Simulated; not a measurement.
Records of electronic-structure calculations.

```xyz
11
Lattice="2.489 0.000 0.000 -1.245 6.467 0.000 0.000 0.000 23.774" Properties=species:S:1:pos:R:3 subject="Simulated STM of Ni(511)" method="plane-wave DFT, PBE, built-in PAW; Tersoff-Hamann images (and 1 further level or step)" program="unnamed code" settings_of_one_run="cutoff 420 eV, 24×10×1 k-mesh, Fermi-Dirac occupations, smearing width 0.05 eV, collinear spin, surface Ni(511), biases (-0.3, -1, -2, 0.3, 1, 2) V, heights (3.5) Å, PAW set soft 2, starting moments 0.7 0.7 0.7 0.7 0.7 0.7 0.7 0.7 0.7 0.7 0.7 μB" cost="4 runs, 41 min in all on 8 threads of Arm Neoverse N1, shared host (the runs of this entry)" notes="The run is spin-polarised, with a total moment of 7.56 μB a cell (absolute 8.63). The program’s warnings: moment headroom below auto and xc potential rough in thin density. The in-plane cell was held at the value typed in, not relaxed." work_function="4.75 eV" filled_states_sample_bias_minus_0p3_v_setpoint_the_mean_density_at_3p5_a="corrugation 0.70 Å, highest over Ni" filled_states_sample_bias_minus_1_v_setpoint_the_mean_density_at_3p5_a="corrugation 0.66 Å, highest over Ni" filled_states_sample_bias_minus_2_v_setpoint_the_mean_density_at_3p5_a="corrugation 0.59 Å, highest over Ni" empty_states_sample_bias_plus_0p3_v_setpoint_the_mean_density_at_3p5_a="corrugation 0.74 Å, highest over Ni" empty_states_sample_bias_plus_1_v_setpoint_the_mean_density_at_3p5_a="corrugation 0.61 Å, highest over Ni" empty_states_sample_bias_plus_2_v_setpoint_the_mean_density_at_3p5_a="corrugation 0.69 Å, highest over Ni"
Ni    1.245    0.719    8.500
Ni    1.245    3.114    9.177
Ni    1.245    5.509    9.855
Ni    0.000    1.446   10.470
Ni    0.000    3.845   11.154
Ni    0.000    6.249   11.874
Ni    1.245    2.142   12.529
Ni    1.245    4.549   13.181
Ni    0.001    0.517   13.938
Ni    0.001    2.899   14.494
Ni    0.001    5.264   15.114
```

[Logs are printed without paths, hosts, clocks, repeated set-up lines and the standing remarks that a program may print on its own settings, such as how far it seeks lower states.]

[Hosts, paths, dates, database ids (printed as entryN), source tags and the programs' standing remarks are cut or masked in the printed files.]
